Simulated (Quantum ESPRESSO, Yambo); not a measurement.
An input for Quantum ESPRESSO 7.5 (HfO2 (2H monolayer)):

```
&control
  calculation = 'nscf'
  prefix = 'x'
  outdir = 'o'
  pseudo_dir = 'pseudo'
/
&system
  ibrav = 0
  nat = 3
  ntyp = 2
  ecutwfc = 72.0
  nbnd = 255
  force_symmorphic = .true.
/
&electrons
  conv_thr = 1e-9
  electron_maxstep = 80
  diago_full_acc = .true.
  diago_thr_init = 5e-6
/
ATOMIC_SPECIES
  Hf 178.49 Hf.upf
  O 15.999 O.upf
CELL_PARAMETERS angstrom
  3.1112795481 -0.0000000000 0.0000000000
  -1.5556397740 2.6944471269 0.0000000000
  0.0000000000 0.0000000000 15.0000000000
ATOMIC_POSITIONS crystal
  Hf 0.3333333333 0.6666666667 0.5000000000
  O 0.6666666667 0.3333333333 0.5773873908
  O 0.6666666667 0.3333333333 0.4226126092
K_POINTS automatic
  9 9 1 0 0 0
```

```sh
OMP_NUM_THREADS=1 mpirun -n 4 pw.x -nk 4 -in pw.in > pw.out
```

Q: Estimate wall time and host memory on 4 MPI ranks of Arm Neoverse V2, shared host.

It took 62 s; on shared hardware allow 31 s to 2.1 min. Peak host memory was 0.99 GiB.

[Paths, hosts, dates, memory and timing lines, banners, echoed tables and standing remarks are left out of the program output.]

[Logs are printed without paths, hosts, clocks, repeated set-up lines and the standing remarks that a program may print on its own settings, such as how far it seeks lower states.]

[Runs of the session that timed out or met a known fault of the program may be left out.]

[Hosts, paths, dates, database ids (printed as entryN), source tags and the programs' standing remarks are cut or masked in the printed files.]
